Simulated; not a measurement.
# 1T-SnS2 bilayer (AB) in a perpendicular field

What dipole does a perpendicular field induce in the 1T-SnS2 bilayer (AB), and does the gap follow? A positive field points along +c.

Method: plane-wave DFT, PBE-D3(BJ), built-in PAW.

## 1. Set-up

The cell holds 6 atoms: 4 S and 2 Sn. Its edges and angles: a = 3.700 Å, b = 3.700 Å, c = 44.230 Å, α = 90.0°, β = 90.0°, γ = 120.0°. Regions: layer 1: 1T-SnS2, 3 atoms (2 S and 1 Sn); layer 2: 1T-SnS2, 3 atoms (2 S and 1 Sn). Vacuum lies along c.

## 2. Relaxation

The starting cell is a guess, so the in-plane lattice and the atoms are relaxed first, with the slab cut off from its images along the normal.

input.yaml reads:

```yaml
crystal:
  lattice:
    - [3.7, 0.0, 0.0]
    - [-1.85, 3.204293994, 0.0]
    - [0.0, 0.0, 44.2303336865]
  atoms:
    - { symbol: S, position: [0.6666666667, 0.3333333333, 0.4250476637] }
    - { symbol: Sn, position: [0.0, 0.0, 0.4455671432] }
    - { symbol: S, position: [0.3333333333, 0.6666666667, 0.4660866225] }
    - { symbol: S, position: [0.0, 0.0, 0.5339133775] }
    - { symbol: Sn, position: [0.3333333333, 0.6666666667, 0.5544328568] }
    - { symbol: S, position: [0.6666666667, 0.3333333333, 0.5749523363] }
  periodic: [true, true, false]
kpoints:
  mp_grid: { grid: [12, 12, 1] }
hamiltonian:
  xc: pbe
  dispersion: d3bj
scf:
  occupations: { method: fermi_dirac, width: 0.05 }
  convergence: { dr2_threshold: 1.0e-09 }
relax:
  f_tol: 0.004
  max_steps: 90
  cell: {}
output:
  write_potential: true
  write_density: true
  volumetric_format: npy
```

Started as:

```console
$ dft run input.yaml --threads 4 --pin off --max-ram 8192MiB --backend cpu --events-out ev --progress --plain --runs-dir out
```

Numbers of over 12 decimals in the logs are rounded to 6 here.

What it wrote:

```text
Warning: relax.cell: scf.convergence.dr2_threshold = 1e-9 eV is looser than the 2.16944839217e-10 eV advised for a relaxation that steers and ends on the stress (1e-10 eV for each atom of the cell: 6, times the square of relax.cell.stress_2d_tol = 0.05 N/m over 16.6 Å (the atoms' height at the walk's start and 5 Å past either face), 3.007e-2 GPa, over a crystal's default 0.05). What an SCF threshold leaves in a stress goes as its square root, and in the free energy as the threshold itself, and one threshold admits the most on a small cell: [figures from the program's tests cut] Set scf.convergence.dr2_threshold to 2.16944839217e-10 eV or tighter. [rest of the remark cut]
Engine: dft, x86_64-unknown-linux-gnu
Pseudopotentials: kind: paw
Pseudopotential: S, paw, valence charge 6, recommended cutoff 420 eV (normal), S.paw
Pseudopotential: Sn, paw, valence charge 14, recommended cutoff 420 eV (normal), Sn.paw
Functional definition: PBE
  parameter kappa = 0.804
  parameter beta = 0.066725
  exchange = pbe_x(kappa = kappa, mu = beta*pi^2/3)
  correlation = pbe_c(beta = beta)
Crystal: 6 atoms, lattice volume = 524.390 Å³
Basis set: ecut = 420 eV, 10287 PW (Γ), exchange–correlation on 50×50×600 points (8 copies of the dense FFT grid, shifted against one another)
Bands: 32, of which v1, the nominal top of the filled ones, is band 26 counted from 1 (25 counted from 0)
Symmetry: 12 space group operations
Space group: P-3m1 (ITA 164), of the structure as read, at distance tolerance 8.1e-5 Å
k-points: 19 of 144
Non-local potential: S, projectors of the file, l = 0: 2, l = 1: 2, l = 2: 2
Non-local potential: Sn, projectors of the file, l = 0: 2, l = 1: 2, l = 2: 2, l = 3: 2
PAW form: soft (Blöchl's): semilocal exchange-correlation on the pseudo side does not see the compensation charge
PAW one-centre angular grid: S, 110 points (default); XC on 64 Gauss nodes
PAW one-centre angular grid: Sn, 590 points (default); XC on 64 Gauss nodes
Initial density: superposition of atomic densities (neutral atoms: chi_scale 0, normalization atom), corrected by the library's trained network
Initial wavefunctions: pseudopotential atomic-orbital guess
Functional: x = pbe(κ = 0.804, μ = 0.219515), c = pbe(β = 0.066725)
SCF iter   1: F=—  HF=-15653.573428 eV  |F-HF|=—  |Δ(HF+E_count)|=         —  Δρ=2.23e-3  dr2=4.03e-2  ethr=1.77e-3  ⟨swp⟩=23.0  Hψ=5966  notcnv=0
preconditioner: auto → Resta (q_TF=auto, 1.856 Å⁻¹)  ε∞=1.5  [insulator: Δε(μ)=1.526 eV  Ē_g=16.525 eV  σ=0.050 eV  W_gap=1.00  n_scr=26 (ndim 8)  ℏωp=11.7 eV  f_vac=0.762  D(μ)=0.00/eV (n_scr^D=0)  ε∞_Penn≈1.5  vacuum switching on, ρ_ref=2.0e-2 e/Å³]
SCF iter   2: F=—  HF=-15653.559866 eV  |F-HF|=—  |Δ(HF+E_count)|=   1.36e-2  Δρ=8.06e-4  dr2=8.72e-3  ethr=7.75e-5  ⟨swp⟩=3.5  Hψ=1686  notcnv=0  defer=32
SCF iter   3: F=—  HF=-15653.559418 eV  |F-HF|=—  |Δ(HF+E_count)|=   4.48e-4  Δρ=4.98e-4  dr2=5.91e-3  ethr=1.68e-5  ⟨swp⟩=4.0  Hψ=1443  notcnv=0  defer=32
SCF iter   4: F=—  HF=-15653.558802 eV  |F-HF|=—  |Δ(HF+E_count)|=   6.16e-4  Δρ=2.24e-4  dr2=2.08e-4  ethr=1.14e-5  ⟨swp⟩=3.2  Hψ=1003  notcnv=0  defer=32
SCF iter   5: F=—  HF=-15653.559115 eV  |F-HF|=—  |Δ(HF+E_count)|=   3.13e-4  Δρ=4.98e-5  dr2=1.14e-5  ethr=4.00e-7  ⟨swp⟩=3.7  Hψ=1533  notcnv=0  defer=32
SCF iter   6: F=—  HF=-15653.559095 eV  |F-HF|=—  |Δ(HF+E_count)|=   1.95e-5  Δρ=1.31e-5  dr2=8.23e-7  ethr=2.20e-8  ⟨swp⟩=2.9  Hψ=1294  notcnv=0  defer=32
SCF iter   7: F=—  HF=-15653.559073 eV  |F-HF|=—  |Δ(HF+E_count)|=   2.27e-5  Δρ=3.55e-6  dr2=7.04e-8  ethr=1.58e-9  ⟨swp⟩=3.6  Hψ=1431  notcnv=0  defer=32
SCF iter   8: F=—  HF=-15653.559073 eV  |F-HF|=—  |Δ(HF+E_count)|=   8.84e-8  Δρ=9.13e-7  dr2=4.94e-9  ethr=1.35e-10  ⟨swp⟩=3.2  Hψ=1229  notcnv=0  defer=32
SCF iter   9: F=-15653.559073 eV  HF=-15653.559073 eV  |F-HF|=2.09e-9  |Δ(HF+E_count)|=   1.50e-8  Δρ=2.40e-7  dr2=3.17e-10  ethr=1.92e-12  ⟨swp⟩=13.7  Hψ=5775  notcnv=0
SCF 1 converged in 9 iterations: F = -15653.559073 eV  dr2 = 3.17e-10
  greatest PAW one-centre occupation: 0.994 electrons in one spin orbital (limit 2), on the Sn atom at site 4 (counted from 0), in its partial waves of l = 2
relax step   1: F+E_penalty+E_count = -15653.55907284 eV  Δ(F+E_penalty+E_count) = +0.000e0 eV  max|allowed force component| = 6.114e0 eV/Å  Δτ_max = 0.0000 Å  P = +49.249 N/m  Ω = 524.390 Å³  fix = [c, alpha, beta]  reactions: c +0.000 N/m  (9 SCF iters, accepted)
Crystal: 6 atoms, lattice volume = 542.788 Å³
Basis set: ecut = 420 eV, 10659 PW (Γ), exchange–correlation on 50×50×600 points (8 copies of the dense FFT grid, shifted against one another)
Initial density: handed on by an earlier stage of this run
Initial wavefunctions: those handed on with the density
iter 1 solved again at ethr=6.32e-4 eV; its pass at ethr=3.10e-3 eV (dr2=3.28e-1 eV) is discarded
SCF iter   1: F=—  HF=-15658.104540 eV  |F-HF|=—  |Δ(HF+E_count)|=         —  Δρ=6.25e-3  dr2=3.26e-1  ethr=6.32e-4  ⟨swp⟩=2.2  Hψ=5218  notcnv=0  defer=1
preconditioner: auto → Resta (q_TF=auto, 1.846 Å⁻¹)  ε∞=1.5  [insulator: Δε(μ)=1.308 eV  Ē_g=15.971 eV  σ=0.050 eV  W_gap=1.00  n_scr=24 (ndim 8)  ℏωp=11.5 eV  f_vac=0.757  D(μ)=0.00/eV (n_scr^D=0)  ε∞_Penn≈1.5  vacuum switching on, ρ_ref=1.9e-2 e/Å³]
SCF iter   2: F=—  HF=-15658.025829 eV  |F-HF|=—  |Δ(HF+E_count)|=   7.87e-2  Δρ=2.73e-3  dr2=2.89e-2  ethr=6.27e-4  ⟨swp⟩=4.4  Hψ=1233  notcnv=0  defer=1
SCF iter   3: F=—  HF=-15658.026679 eV  |F-HF|=—  |Δ(HF+E_count)|=   8.50e-4  Δρ=1.50e-3  dr2=2.10e-2  ethr=5.56e-5  ⟨swp⟩=4.3  Hψ=1357  notcnv=0  defer=7
SCF iter   4: F=—  HF=-15658.024988 eV  |F-HF|=—  |Δ(HF+E_count)|=   1.69e-3  Δρ=8.53e-4  dr2=6.19e-3  ethr=4.03e-5  ⟨swp⟩=3.4  Hψ=1004  notcnv=0  defer=8
SCF iter   5: F=—  HF=-15658.024476 eV  |F-HF|=—  |Δ(HF+E_count)|=   5.12e-4  Δρ=3.04e-4  dr2=7.19e-4  ethr=1.19e-5  ⟨swp⟩=2.4  Hψ=791  notcnv=0  defer=9
SCF iter   6: F=—  HF=-15658.024447 eV  |F-HF|=—  |Δ(HF+E_count)|=   2.91e-5  Δρ=6.07e-5  dr2=2.29e-5  ethr=1.38e-6  ⟨swp⟩=3.1  Hψ=1047  notcnv=0  defer=8
SCF iter   7: F=—  HF=-15658.024510 eV  |F-HF|=—  |Δ(HF+E_count)|=   6.38e-5  Δρ=1.14e-5  dr2=7.13e-7  ethr=4.40e-8  ⟨swp⟩=3.3  Hψ=1309  notcnv=0  defer=8
SCF iter   8: F=—  HF=-15658.024485 eV  |F-HF|=—  |Δ(HF+E_count)|=   2.58e-5  Δρ=2.35e-6  dr2=2.79e-8  ethr=1.37e-9  ⟨swp⟩=3.6  Hψ=1388  notcnv=0  defer=8
SCF iter   9: F=—  HF=-15658.024485 eV  |F-HF|=—  |Δ(HF+E_count)|=  6.22e-10  Δρ=8.50e-7  dr2=4.07e-9  ethr=5.37e-11  ⟨swp⟩=3.4  Hψ=1476  notcnv=0  defer=8
[...]
relax step   3: F+E_penalty+E_count = -15659.66456032 eV  Δ(F+E_penalty+E_count) = -1.640e0 eV  max|allowed force component| = 1.709e0 eV/Å  Δτ_max = 0.1945 Å  P = +5.067 N/m  Ω = 543.088 Å³  energy of the carried Pulay correction = -2.901e-3 eV  fix = [c, alpha, beta]  reactions: c +0.000 N/m  (10 SCF iters, accepted)
[... from here on, the SCF cycles and remarks between the steps are left out ...]
relax step   4: F+E_penalty+E_count = -15660.18345443 eV  Δ(F+E_penalty+E_count) = -5.189e-1 eV  max|allowed force component| = 6.479e-1 eV/Å  Δτ_max = 0.1944 Å  P = +0.120 N/m  Ω = 539.290 Å³  energy of the carried Pulay correction = -2.320e-3 eV  fix = [c, alpha, beta]  reactions: c +0.000 N/m  (10 SCF iters, accepted)
relax step   5: F+E_penalty+E_count = -15660.41560451 eV  Δ(F+E_penalty+E_count) = -2.322e-1 eV  max|allowed force component| = 2.936e-1 eV/Å  Δτ_max = 0.2000 Å  P = -1.058 N/m  Ω = 532.338 Å³  energy of the carried Pulay correction = -1.246e-3 eV  fix = [c, alpha, beta]  reactions: c -0.000 N/m  (10 SCF iters, accepted)
relax step   6: F+E_penalty+E_count = -15660.51405396 eV  Δ(F+E_penalty+E_count) = -9.845e-2 eV  max|allowed force component| = 2.237e-1 eV/Å  Δτ_max = 0.2000 Å  P = -0.595 N/m  Ω = 518.801 Å³  energy of the carried Pulay correction = +8.873e-4 eV  fix = [c, alpha, beta]  reactions: c -0.000 N/m  (9 SCF iters, accepted)
relax step   7: F+E_penalty+E_count = -15660.53585813 eV  Δ(F+E_penalty+E_count) = -2.180e-2 eV  max|allowed force component| = 1.470e-1 eV/Å  Δτ_max = 0.1759 Å  P = -0.068 N/m  Ω = 517.697 Å³  energy of the carried Pulay correction = +1.064e-3 eV  fix = [c, alpha, beta]  reactions: c -0.000 N/m  (10 SCF iters, accepted)
relax step   8: F+E_penalty+E_count = -15660.53972626 eV  Δ(F+E_penalty+E_count) = -3.868e-3 eV  max|allowed force component| = 6.806e-3 eV/Å  Δτ_max = 0.0184 Å  P = +0.061 N/m  Ω = 514.807 Å³  energy of the carried Pulay correction = +1.527e-3 eV  fix = [c, alpha, beta]  reactions: c +0.000 N/m  (9 SCF iters, accepted)
relax step   9: F+E_penalty+E_count = -15660.53968970 eV  Δ(F+E_penalty+E_count) = +3.656e-5 eV  max|allowed force component| = 8.734e-4 eV/Å  Δτ_max = 0.0018 Å  P = -0.004 N/m  Ω = 515.149 Å³  energy of the carried Pulay correction = +1.472e-3 eV  fix = [c, alpha, beta]  reactions: c -0.000 N/m  (7 SCF iters, accepted)
relax step  10: F+E_penalty+E_count = -15660.53907187 eV  Δ(F+E_penalty+E_count) = +6.178e-4 eV  max|allowed force component| = 6.805e-4 eV/Å  Δτ_max = 0.0000 Å  P = -0.070 N/m  Ω = 515.149 Å³  fix = [c, alpha, beta]  reactions: c -0.000 N/m  stress off target by 7.04e-2 N/m on what of the cell is left free  SCF on the basis re-selected at this cell (its energy is not comparable with the rows above)  (6 SCF iters)
relax step  11: F+E_penalty+E_count = -15660.53911744 eV  Δ(F+E_penalty+E_count) = -4.557e-5 eV  max|allowed force component| = 2.589e-4 eV/Å  Δτ_max = 0.0005 Å  P = -0.003 N/m  Ω = 514.773 Å³  energy of the carried Pulay correction = +2.615e-5 eV  fix = [c, alpha, beta]  reactions: c -0.000 N/m  (6 SCF iters, accepted)
iter 1 solved again at ethr=3.24e-7 eV; its pass at ethr=3.10e-3 eV (dr2=1.69e-4 eV) is discarded
SCF iter   1: F=—  HF=-15660.539045 eV  |F-HF|=—  |Δ(HF+E_count)|=         —  Δρ=1.09e-6  dr2=3.99e-9  ethr=3.24e-7  ⟨swp⟩=5.4  Hψ=7402  notcnv=0
eigensolver tolerance schedule: the retry pair's looser diagonalisation over-reported the residual by 42316.69 of it (diagonalisation noise at an unbounded share of the residual, at the tolerance the schedule requests for it); recorded, not acted on — ethr = c·dr2/N_el stays at c = 1.0e-1
SCF iter   2: F=—  HF=-15660.539096 eV  |F-HF|=—  |Δ(HF+E_count)|=   5.14e-5  Δρ=8.04e-7  dr2=4.68e-9  ethr=7.66e-12  ⟨swp⟩=6.8  Hψ=2896  notcnv=0
SCF iter   3: F=—  HF=-15660.539096 eV  |F-HF|=—  |Δ(HF+E_count)|=   1.09e-9  Δρ=5.15e-7  dr2=1.20e-9  ethr=7.66e-12  ⟨swp⟩=1.9  Hψ=752  notcnv=0
SCF iter   4: F=-15660.539096 eV  HF=-15660.539096 eV  |F-HF|=5.42e-10  |Δ(HF+E_count)|=  8.19e-11  Δρ=3.81e-7  dr2=7.75e-10  ethr=1.92e-12  ⟨swp⟩=16.4  Hψ=5171  notcnv=0
SCF 12 converged in 4 iterations: F = -15660.539096 eV  dr2 = 7.75e-10
relax step  12: F+E_penalty+E_count = -15660.53909591 eV  Δ(F+E_penalty+E_count) = +2.154e-5 eV  max|allowed force component| = 2.735e-4 eV/Å  Δτ_max = 0.0000 Å  P = -0.002 N/m  Ω = 514.773 Å³  fix = [c, alpha, beta]  reactions: c -0.000 N/m  stress off target by 2.44e-3 N/m on what of the cell is left free  SCF on the basis re-selected at this cell (its energy is not comparable with the rows above)  (4 SCF iters)
basis re-selected at this cell: Δ(F+E_penalty+E_count) = +2.154e-5 eV, ΔP = +0.000 N/m vs the last step (what re-selecting the basis moved, of the pressure what is left beyond the Pulay correction that the steps carried, after the strain that the cell walked since its last selection, with what the two solves' SCF thresholds leave and, on support functions, any second-order correction that the steps lacked; it is no m [...]
SCF converged after 4 iterations
Free energy (F): -15660.539096 eV
Harris-Foulkes:  -15660.539096 eV  (|F-HF|=5.42e-10)
Internal energy: -15660.539096 eV  (E = F + TS)
E sigma→0 (E₀):  -15660.539096 eV
Entropy (-TS):   -0.000000 eV (-0.000 meV/atom)
Fermi energy:    -6.022101 eV
--- Per-component energies (eV) ---
  E_band       = -918.640431
  E_kinetic    = 800.513646
  E_local      = -158554.369742  (includes V_loc(G=0)·N_el)
  E_nonlocal   = 53.958022
  E_hartree    = 79034.142300
  E_xc         = -1149.073895
  E_vxc        = -537.020917  (∫ρ·V_xc dr)
  E_paw        = -10686.549407  (= ΣΔE_a)
  E_vpaw       = -750.002981  (= ΣTr[D̂ρ^β])
  E_aug_tail   = 0.000006  (compensation charges beyond the density's cutoff)
  E_ewald      = 74842.485647
  E_disp       = -1.645673  (pairwise vdW)
  E_smearing   = -0.000000  (= −TS)
  E_closure    = 0.000000  (closes the sum)
  Σ components = -15660.539096   (vs F -15660.539096, Δ=0.00e0)
--- Forces (eV/Å), atoms counted from 1 ---
  atom   1  S      0.00000000    -0.00000000    -0.00012477
  atom   2  Sn     0.00000000    -0.00000000    -0.00007575
  atom   3  S      0.00000000     0.00000000     0.00027350
  atom   4  S      0.00000000    -0.00000000    -0.00027350
  atom   5  Sn     0.00000000     0.00000000     0.00007575
  atom   6  S      0.00000000     0.00000000     0.00012477
  max |Σ_I F_I| component: 7.40e-17 eV/Å
--- 2D stress c σ (N/m, compression-positive) ---
       -0.002436       0.000000      -0.000000
       -0.000000      -0.002436      -0.000000
       -0.000000      -0.000000      -0.000000
  P = ½ c Tr σ = -0.0024 N/m
--- Band table (eV; the first three rows and the last of 19) ---
  k-point 0: bands = [... 22 lower, -6.9096, -6.9096, -6.8515, -6.8515, -4.5423, -3.9209, -2.9759, -2.8839, ... 2 higher]
  k-point 1: bands = [... 22 lower, -7.1754, -7.0181, -6.8498, -6.7753, -4.1842, -3.7598, -2.5824, -2.4814, ... 2 higher]
  k-point 2: bands = [... 22 lower, -7.7118, -7.0063, -6.8460, -6.7443, -3.8599, -3.7820, -2.1800, -1.9122, ... 2 higher]
  k-point 18: bands = [... 22 lower, -7.5494, -7.4707, -7.4707, -7.3162, -4.0806, -4.0806, -1.1020, -0.6718, ... 2 higher]
  the weakly bound empty levels are not read free of the cell's end (no_gap_told)
--- Relaxed structure (10 steps of the walk, 10 accepted, 2 SCFs on fresh bases) ---
  F+E_penalty+E_count = -15660.53909591 eV   max|allowed force component| = 2.735e-4 eV/Å   (the final SCF, on the basis selected at the relaxed cell)
  cell:  # Å, volume = 514.7728 Å³
    - [3.665915, 0.0, 0]
    - [-1.832957, 3.174775, 0]
    - [0, 0, 44.2303336865]
  atoms:
    - { symbol: S, position: [0.666667, 0.333333, 0.399340] }
    - { symbol: Sn, position: [-1.1250773237399138e-17, 0, 0.432851] }
    - { symbol: S, position: [0.333333, 0.666667, 0.466301] }
    - { symbol: S, position: [-1.8935768137146766e-19, 0, 0.533699] }
    - { symbol: Sn, position: [0.333333, 0.666667, 0.567149] }
    - { symbol: S, position: [0.666667, 0.333333, 0.600660] }
```

Elapsed: 42 s, on 4 threads of AMD EPYC 9R14 (Zen 4), shared host; peak memory 1.1 GiB.

Relaxation path:

```
step  energy less that of the first step (eV)  largest force component (eV/Å)  volume (Å³)
   1                                   0.0000                          6.1144       524.39
   2                                  -4.4654                          3.4328       542.79
   3                                  -6.1055                          1.7093       543.09
   4                                  -6.6244                          0.6479       539.29
   5                                  -6.8565                          0.2936       532.34
   6                                  -6.9550                          0.2237       518.80
   7                                  -6.9768                          0.1470       517.70
   8                                  -6.9807                          0.0068       514.81
   9                                  -6.9806                          0.0009       515.15
 10*                                  -6.9800                          0.0007       515.15
  11                                  -6.9800                          0.0003       514.77
 12*                                  -6.9800                          0.0003       514.77
```

Relaxation steps marked * repeat the geometry before them on a plane-wave basis chosen anew for their cell, so energy and pressure can jump there.

The run keeps the 12 symmetry operations that it works with, so distortions that break them were not tested.

| cell as run | before | after | change |
| --- | --- | --- | --- |
| a (Å) | 3.700 | 3.666 | -0.9 % |
| b (Å) | 3.700 | 3.666 | -0.9 % |

The atoms that moved most (Å, along periodic axes as changes of fractional coordinates times the final cell, across vacuum about the mean position):

```
atom     dx     dy      dz  length
  S6  0.000  0.000   1.137   1.137
  S1  0.000  0.000  -1.137   1.137
 Sn5  0.000  0.000   0.562   0.562
 Sn2  0.000  0.000  -0.562   0.562
  S4  0.000  0.000  -0.009   0.009
  S3  0.000  0.000   0.009   0.009
```

The relaxed structure:

```xyz
6
Lattice="3.6659 0.0000 0.0000 -1.8330 3.1748 0.0000 0.0000 0.0000 44.2303" Properties=species:S:1:pos:R:3
S     1.8330    1.0583   17.6630
Sn    0.0000    0.0000   19.1452
S     0.0000    2.1165   20.6246
S     0.0000    0.0000   23.6057
Sn    0.0000    2.1165   25.0852
S     1.8330    1.0583   26.5674
```

The lattice constant a goes from 3.700 to 3.666 Å.

(Continued in part 2 of 3.)

[Logs are printed without paths, hosts, clocks, repeated set-up lines and the standing remarks that a program may print on its own settings, such as how far it seeks lower states.]

[Hosts, paths, dates, database ids (printed as entryN), source tags and the programs' standing remarks are cut or masked in the printed files.]

[Maps of the electrostatic potential energy from the program leave out the sawtooth potential of an applied field or a dipole correction, so their vacuum need not be flat; planar profiles and work functions include it.]
